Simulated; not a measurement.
# Thickness series of a ZrN/AlN/Mg junction, part 3 of 7

Wanted: T(E), the conductance and its decay constant for ZrN/AlN/Mg. The lower electrode is ZrN rock salt(111), the upper one Mg hcp(0001); the barrier is AlN wurtzite(0001) (whole bilayers). In the first transport cell, after relaxation, the nearest pair of electrode and barrier is N–Al at 2.61 Å, at a slant, at the lower face and Mg–N at 2.04 Å, along the normal, at the upper one. All share a net of side 3.191 Å, which strains the lower electrode by -1.9 %, the upper one by +0.0 % and the barrier by +1.9 %, against typed lattice constants near PBE's. The first steps treat the bulk electrodes alone.

PBE DFT, plane waves, PAW files (the session's first sound run).

So far. Step 4 (Relaxing the interfaces): The largest force component on a free atom ends at 0.023 eV/Å. At one or more of this run's solves the program warned of density in the dipole ramp over its bound, where dipole, forces and levels can be off.

### Step 5. The open system: T(E)

This step: PBE DFT, plane waves, PAW files; ballistic transmission by layer matching between semi-infinite leads.

System of this step: ZrN/AlN/Mg. The cell holds 34 atoms: 12 N, 7 Zr, 4 Al and 11 Mg. Its edges and angles: a = 3.191 Å, b = 3.191 Å, c = 70.310 Å, α = 90.0°, β = 90.0°, γ = 120.0°. Regions: left electrode, 15 atoms (8 N and 7 Zr); barrier, 8 atoms (4 N and 4 Al); right electrode, 11 atoms (11 Mg). Vacuum lies along c.

The relaxed core is set between ideal electrode layers (this cell holds 8 atomic planes between the electrodes; where that differs from the relaxed slab, whole periods were copied in or cut out without a new relaxation), which the solver continues as semi-infinite leads. A wide energy window on a coarse mesh (12×12) shows where the Fermi level lies against the barrier's bands; the projected density of states shows how far the metals' states reach in.

Contents of input.yaml:

```yaml
crystal:
  lattice:
    - [3.191, 0.0, 0.0]
    - [-1.5955, 2.7634870635, 0.0]
    - [0.0, 0.0, 70.3102639193]
  atoms:
    - { symbol: "N", position: [0.66666667, 0.33333333, 0.0995587217] }
    - { symbol: Zr, position: [0.0, 0.0, 0.1187038088] }
    - { symbol: "N", position: [0.33333333, 0.66666667, 0.1378488958] }
    - { symbol: Zr, position: [0.66666667, 0.33333333, 0.1569939829] }
    - { symbol: "N", position: [0.0, 0.0, 0.1761390699] }
    - { symbol: Zr, position: [0.33333333, 0.66666667, 0.195284157] }
    - { symbol: "N", position: [0.66666667, 0.33333333, 0.214429244] }
    - { symbol: Zr, position: [0.0, 0.0, 0.233574331] }
    - { symbol: "N", position: [0.33333333, 0.66666667, 0.2527194181] }
    - { symbol: Zr, position: [0.66666667, 0.33333333, 0.2718645051] }
    - { symbol: "N", position: [0.0, 0.0, 0.2910095922] }
    - { symbol: Zr, position: [0.33333333, 0.66666667, 0.3101546792] }
    - { symbol: "N", position: [0.66666667, 0.33333333, 0.3292997663] }
    - { symbol: Zr, position: [0.0, 0.0, 0.3484448533] }
    - { symbol: "N", position: [0.33333333, 0.66666667, 0.3648486806] }
    - { symbol: "N", position: [0.66666667, 0.33333333, 0.3994022695] }
    - { symbol: Al, position: [0.0, 0.0, 0.3910865322] }
    - { symbol: "N", position: [0.0, 0.0, 0.4347845556] }
    - { symbol: Al, position: [0.66666667, 0.33333333, 0.4265834116] }
    - { symbol: "N", position: [0.66666667, 0.33333333, 0.4700773824] }
    - { symbol: Al, position: [0.0, 0.0, 0.4619530943] }
    - { symbol: "N", position: [0.0, 0.0, 0.5053491228] }
    - { symbol: Al, position: [0.66666667, 0.33333333, 0.4972831385] }
    - { symbol: Mg, position: [0.0, 0.0, 0.5344219843] }
    - { symbol: Mg, position: [0.66666667, 0.33333333, 0.569619341] }
    - { symbol: Mg, position: [0.0, 0.0, 0.606377334] }
    - { symbol: Mg, position: [0.66666667, 0.33333333, 0.6431353271] }
    - { symbol: Mg, position: [0.0, 0.0, 0.6798933201] }
    - { symbol: Mg, position: [0.66666667, 0.33333333, 0.7166513131] }
    - { symbol: Mg, position: [0.0, 0.0, 0.7534093062] }
    - { symbol: Mg, position: [0.66666667, 0.33333333, 0.7901672992] }
    - { symbol: Mg, position: [0.0, 0.0, 0.8269252922] }
    - { symbol: Mg, position: [0.66666667, 0.33333333, 0.8636832852] }
    - { symbol: Mg, position: [0.0, 0.0, 0.9004412783] }
kpoints:
  mp_grid: { grid: [12, 12, 1] }
scf:
  occupations: { method: fermi_dirac, width: 0.1 }
  max_iter: 150
hamiltonian:
  xc: pbe
output:
  transmission:
    kmesh: [12, 12]
    e_range: [-3, 3]
    de: 0.1
    leads: [[6, 8], [28, 30]]
  dos: { projected: true, e_range: [-6, 5], de: 0.05 }
  write_potential: true
  write_density: true
  volumetric_format: npy
  elf: true
```

Run with:

```
$ dft run input.yaml --threads 4 --pin off --max-ram 12288MiB --backend cpu --events-out ev --progress --plain --runs-dir out
```

Numbers of over 12 decimals in the logs are rounded to 6 here.

What it wrote:

```text
[...]
Crystal: 34 atoms, lattice volume = 620.016 Å³
Basis set: ecut = 420 eV, 12235 PW (Γ)
Bands: 167, of which v1, the nominal top of the filled ones, is band 133 counted from 1 (132 counted from 0)
Symmetry: 6 space group operations
[...]
k-points: 19 of 144 (time reversal used)
[...]
SCF iter   1: F=—  HF=-57244.116965 eV  |F-HF|=—  |Δ(HF+E_count)|=         —  Δρ=2.50e-2  dr2=2.21e3  ethr=1.77e-3  ⟨swp⟩=11.0  Hψ=17178  notcnv=0  defer=31
[...]
SCF iter  12: F=-57238.435035 eV  HF=-57238.435035 eV  |F-HF|=2.91e-8  |Δ(HF+E_count)|=   3.62e-8  Δρ=1.00e-6  dr2=3.50e-8  ethr=3.76e-11  ⟨swp⟩=3.3  Hψ=6290  notcnv=0
SCF 1 converged in 12 iterations: F = -57238.435035 eV  dr2 = 3.50e-8
[...]
transmission: 115 of 1140 steps passed
transmission: 229 of 1140 steps passed
[...]
transmission: 1140 of 1140 steps passed
WARN: The output density's exchange-correlation potential varies sharply where the density is thin. Do not read a vacuum level from v_tot or v_xc, or from such a field of the output density. On a cell that repeats whose density bears no net charge and no dipole along the vacuum's axis use v_es (v_loc + v_h of the components); under efield.dipole_correction with no amplitude use v_es + v_field, which holds any externa [...]
SCF converged after 12 iterations
Free energy (F): -57238.435035 eV
[...]
Internal energy: -57238.074105 eV  (E = F + TS)
E sigma→0 (E₀):  -57238.254570 eV
Entropy (-TS):   -0.360929 eV (-10.616 meV/atom)
Fermi energy:    7.220639 eV
[...]
--- Band table (eV; the first three rows and the last of 19) ---
  k-point 0: bands = [... 129 lower, 6.6109, 6.8473, 6.8959, 6.8959, 7.2132, 7.2132, 7.3330, 7.4964, ... 30 higher]
  k-point 1: bands = [... 129 lower, 6.6045, 6.7347, 6.8890, 6.9042, 7.2013, 7.3116, 7.3512, 7.6264, ... 30 higher]
  k-point 2: bands = [... 129 lower, 6.1359, 6.5057, 6.8872, 6.9282, 7.0818, 7.4983, 7.5673, 7.7983, ... 30 higher]
  k-point 18: bands = [... 129 lower, 7.1502, 7.2281, 7.2305, 7.3488, 7.5860, 7.6203, 7.6869, 8.0262, ... 30 higher]
--- Transmission ---
  basis      : 85 plane waves across, 60 finite elements along
  points     : 19, standing for a mesh of 12 x 12
  energies   : 61 from -3.000000 to 3.000000 eV about the Fermi level, 0.100000 eV apart; the leads are filled to 0.000000 eV, and channels, transmission and decay are at 0.000000 eV
  crystal 0  : Zr1N1, at the sites [6, 8], period 2.6922 Å, over 18.85 Å; its Hamiltonian steps by up to 61.2 meV: too much for a lead, lay more layers or, if its atoms are ordered, name the step of that order
    offset         : up to 0.0000 Å between an atom of the period and one for which it stands
    channels       : 1.375000e0 a spin
    conductance    : none, the energies end too early or step too widely for 300 K: set another output.transmission.e_range or a lower de, or, where they end at an eighth of basis.ecutwfc, a higher one
    slowest decay  : 0.3714 /Å at (0.3333, 0.3333)
  crystal 1  : Mg2, at the sites [28, 30], period 5.1689 Å, over 25.84 Å; its Hamiltonian steps by up to 16.6 meV
[...]
channels       : 8.402778e-1 a spin
[...]
slowest decay  : 0.0127 /Å at (0.2500, 0.0833)
  junction   : crystal 0 to crystal 1, 16.26 to 47.21 Å
    transmission   : 3.664257e-4 a spin
[...]
```

The job ended after 3.3 min (4 threads of Arm Neoverse V1, shared host; peak memory 3.5 GiB).

In the SCF lines HF is the Harris–Foulkes energy and dr2 the Hartree energy of the density residual, in eV; the loop may stop once dr2 is under the threshold and the program's other checks hold. Hψ counts applications of the Hamiltonian.

Numbers from this step:

- free energy: -57238.4350 eV
- Fermi energy: 7.221 eV
- level to which the leads are filled: 0 eV from the Fermi level
- transmission at the Fermi level (a spin, zone mean): 3.66e-4
- channels of the lower lead: 1.375
- channels of the upper lead: 0.8403
- potential step in the lower lead: 61.2 meV
- potential step in the upper lead: 16.6 meV

One spin. Table of transmission, zone mean by energy, zero at the Fermi level:

```
energy (eV)  transmission, zone mean
      -3.00                   0.0305
      -2.80                   0.0651
      -2.70                   0.0424
      -2.40                   0.0946
      -2.10                    0.146
      -1.90                    0.101
      -1.60                   0.0106
      -1.30                  0.00252
      -1.00                   6.5e-4
      -0.70                   3.8e-4
      -0.40                   3.6e-4
      -0.10                   4.0e-4
       0.00                   3.7e-4
       0.10                   3.3e-4
       0.40                   2.6e-4
       0.70                   2.7e-4
       1.00                   2.5e-4
       1.30                   2.3e-4
       1.60                   2.6e-4
       1.90                   3.3e-4
       2.10                   4.2e-4
       2.40                  0.00101
       2.70                  0.00206
       3.00                  0.00391
```

One spin. The open channels, zone mean by energy, zero at the Fermi level:

```
energy (eV)  lower lead  upper lead
      -3.00       0.167       0.674
      -2.80       0.125       0.757
      -2.70       0.118       0.840
      -2.50       0.188       0.840
      -2.40       0.271       0.840
      -2.20       0.312       0.840
      -2.00       0.396       0.882
      -1.90       0.396       0.965
      -1.70       0.438        1.05
      -1.50       0.646           1
      -1.40       0.729           1
      -1.20       0.729        1.04
      -1.10       0.729        1.01
      -0.90       0.812        1.01
      -0.70       0.944       0.715
      -0.60        1.03       0.771
      -0.40        1.11       0.840
      -0.20        1.17       0.924
      -0.10        1.29       0.965
       0.00        1.38       0.840
       0.10        1.38       0.840
       0.20        1.33       0.924
       0.40         1.5       0.812
       0.60        1.54        1.23
       0.70        1.54        1.27
       0.90        1.67        1.35
       1.10        1.75        1.23
       1.20        1.67        1.23
       1.40        1.83        1.27
       1.50        1.92        1.23
       1.70        1.68        1.34
       1.90        2.06        1.30
       2.00        1.89        1.34
       2.20        2.14        1.34
       2.40        2.39        1.55
       2.50        2.35        1.55
       2.70        2.53        1.49
       2.80        2.37        1.49
       3.00        2.22        1.44
```

Transmission over k1 and k2. At 0.0000 eV from the Fermi level.

Ten even steps from '_' (0.00 × 1e-3) to '@' (9.51 × 1e-3):
```
________________________
________________________
________________________
________________________
__________====__________
__________==@@==________
____________====________
________________________
________________________
________________________
________________________
________________________
```
Columns: k1 (b1) from -0.5 to 0.417; rows upwards: k2 (b2) from -0.5 to 0.417.

Open channels of the lower lead over k1 and k2. At 0.0000 eV from the Fermi level.

Ten even steps from '0' (0.00) to '9' (3.00):
```
333663333333
333363333303
663366336633
366636366633
333669966333
333339993333
333366996633
333666363666
633663366336
330333336333
333333336633
333633333633
```
Columns: k1 (b1) from -0.5 to 0.417; rows upwards: k2 (b2) from -0.5 to 0.417.

Open channels of the upper lead over k1 and k2. At 0.0000 eV from the Fermi level.

Values, 12 rows by 12 columns:
```
2.00 0.00 1.00 1.00 1.00 1.00 0.00 2.00 2.00 0.00 0.00 2.00
0.00 1.00 1.00 0.00 0.00 0.00 1.00 1.00 0.00 0.00 3.00 0.00
1.00 1.00 0.00 1.00 1.00 1.00 1.00 0.00 1.00 1.00 0.00 0.00
0.00 1.00 0.00 1.00 1.00 1.00 1.00 1.00 0.00 1.00 0.00 2.00
2.00 1.00 0.00 1.00 1.00 1.00 1.00 1.00 1.00 0.00 1.00 2.00
2.00 0.00 1.00 1.00 1.00 1.00 1.00 1.00 1.00 1.00 1.00 0.00
2.00 2.00 1.00 0.00 1.00 1.00 1.00 1.00 1.00 1.00 0.00 1.00
0.00 2.00 0.00 1.00 0.00 1.00 1.00 1.00 1.00 1.00 0.00 1.00
1.00 0.00 0.00 1.00 1.00 0.00 1.00 1.00 1.00 1.00 0.00 1.00
0.00 0.00 3.00 0.00 0.00 1.00 1.00 0.00 0.00 0.00 1.00 1.00
2.00 2.00 0.00 0.00 2.00 2.00 0.00 1.00 1.00 1.00 1.00 0.00
2.00 2.00 0.00 1.00 0.00 2.00 2.00 2.00 0.00 1.00 0.00 2.00
```
Columns: k1 (b1) from -0.5 to 0.417; rows upwards: k2 (b2) from -0.5 to 0.417.

Projected DOS an atom over height of the atomic layer and energy from the Fermi level. Layers: N Zr N Zr N Zr N Zr N Zr N Zr N Zr N Al N Al N Al N Al N Mg Mg Mg Mg Mg Mg Mg Mg Mg Mg Mg; projections on atoms miss part of the total, and the computed bands can run out at the top of the range; a column is the mean of 3 neighbouring layers, the last of those left over.

Values in states/eV, 22 rows by 12 columns, each cell a mean:
```
0.10 0.16 0.12 0.16 0.11 0.09 0.10 0.05 0.00 0.00 0.00 0.00
0.47 0.96 0.57 0.87 0.56 0.25 0.20 0.16 0.03 0.02 0.03 0.03
0.59 1.21 0.71 1.16 0.61 0.15 0.06 0.13 0.06 0.07 0.07 0.06
0.62 1.20 0.81 1.21 0.62 0.06 0.03 0.10 0.06 0.06 0.05 0.07
0.46 0.95 0.59 1.00 0.49 0.04 0.01 0.08 0.07 0.07 0.06 0.07
0.23 0.65 0.53 0.74 0.39 0.04 0.01 0.09 0.11 0.08 0.10 0.11
0.21 0.57 0.33 0.57 0.38 0.04 0.00 0.06 0.09 0.10 0.08 0.10
0.18 0.55 0.32 0.49 0.30 0.02 0.01 0.07 0.09 0.08 0.11 0.13
0.16 0.49 0.31 0.47 0.24 0.02 0.00 0.09 0.15 0.16 0.15 0.18
0.28 0.44 0.25 0.44 0.19 0.01 0.01 0.07 0.14 0.15 0.12 0.14
1.32 0.32 0.25 0.35 0.12 0.01 0.01 0.08 0.15 0.13 0.15 0.13
0.70 0.25 0.18 0.26 0.09 0.01 0.01 0.11 0.14 0.15 0.17 0.20
0.56 0.22 0.16 0.19 0.08 0.03 0.07 0.14 0.18 0.21 0.21 0.27
0.52 0.11 0.11 0.13 0.36 0.44 0.86 0.44 0.27 0.26 0.28 0.30
0.59 0.15 0.08 0.14 1.00 0.71 1.28 0.73 0.25 0.26 0.26 0.32
0.04 0.05 0.04 0.08 0.75 0.70 0.83 0.67 0.29 0.30 0.30 0.32
0.08 0.14 0.23 0.12 0.46 0.49 0.74 0.46 0.28 0.28 0.26 0.29
0.43 0.43 0.50 0.35 0.38 0.33 0.57 0.40 0.27 0.27 0.26 0.29
0.95 0.66 0.73 0.64 0.74 0.33 0.48 0.35 0.28 0.27 0.27 0.24
0.75 1.26 1.81 1.36 1.26 0.30 0.37 0.30 0.20 0.19 0.21 0.19
0.59 1.22 1.42 1.22 0.79 0.30 0.46 0.40 0.21 0.22 0.20 0.15
0.26 0.58 0.62 0.52 0.55 0.52 0.71 0.46 0.18 0.17 0.19 0.10
```
Columns: height of the atomic layer (Å) from 8.35 to 63.3 (not evenly spaced); rows upwards: energy from the Fermi level (eV) from -6 to 5.

Electrostatic potential energy in the ca plane at fractional y = 0.000, with atoms of Zr and N and Al and Mg within 0.2 Å of it. With pseudopotentials it is smooth inside the atoms' cores, unlike the true potential.

Ten even steps from '0' (-46 eV) to '9' (15 eV), each cell a mean:
```
99999999999999999998620004788888710378888873
99999999999999999999862246888878876788788876
99999999999999999999887778888767788876678888
99999999999999999999998888887656788875567888
99999999999999999999988888887666788876678888
99999999999999999999875567888777888877778887
99999999999999999998740015788888742588888874
99999999999999999998610003788888600178888862
```
Columns run along c (16.0 Å, from fractional 0.00 to 0.23 of the cell; values clipped at the 3rd and 97th percentile), rows up along a (3.2 Å). Atoms in or near the plane, at fractional coordinates: Zr at (0.12, 0.00), N at (0.18, 0.00).

ELF in the ca plane at fractional y = 0.000, with atoms of Zr and N and Al and Mg within 0.2 Å of it. It is the smooth field of the valence electrons, not physical close to the nuclei.

Ten even steps from '0' (0.02) to '9' (0.87), each cell a mean:
```
10158758960001103785795143412566777502443046
41148998731255212699985012114554466620220156
63125775213787521477642101356520025553113555
75211221014787641112111136776410003555666654
64213442113787631244321124676410014555445554
52137987522576412589864000036542246641001355
21159989850012113798895134203666677511442146
00168418960000003871495232412567777503333036
```
Columns run along c (16.0 Å, from fractional 0.41 to 0.63 of the cell), rows up along a (3.2 Å). Atoms in or near the plane, at fractional coordinates: N at (0.43, 0.00), Al at (0.46, 0.00), N at (0.51, 0.00), Mg at (0.53, 0.00), Mg at (0.61, 0.00).

Valence density in the ca plane at fractional y = 0.000, with atoms of Zr and N and Al and Mg within 0.2 Å of it. It is the smooth field of the valence electrons, not physical close to the nuclei.

Ten even steps from '0' (0.1 e/Å³) to '9' (3.9 e/Å³), each cell a mean:
```
00014773100000279961000000000002685200000000
00001221000000025520000000000001222000000000
00100000010000000000000000000000000000000000
11110000111111000001000000100000000000011000
01100000111001000000000000000000000000000000
00000110000000012210000000000000111000000000
00012542000000158841000000000001453100000000
00014884100000289971000000000002797200000000
```
Columns run along c (16.0 Å, from fractional 0.26 to 0.49 of the cell), rows up along a (3.2 Å). Atoms in or near the plane, at fractional coordinates: N at (0.29, 0.00), Zr at (0.35, 0.00), Al at (0.39, 0.00), N at (0.43, 0.00), Al at (0.46, 0.00).

At the Fermi level the transmission is 3.7e-4, as a zone mean for one spin on this coarse mesh. At the Fermi level the layers of this cell's barrier hold from 0.0012 to 0.073 states an eV and atom. In the worse lead the potential repeats within 61 meV, which the program flags as too much for a lead, so G carries that doubt.

(Continued in part 4 of 7.)

[Logs are printed without paths, hosts, clocks, repeated set-up lines and the standing remarks that a program may print on its own settings, such as how far it seeks lower states.]

[Hosts, paths, dates, database ids (printed as entryN), source tags and the programs' standing remarks are cut or masked in the printed files.]
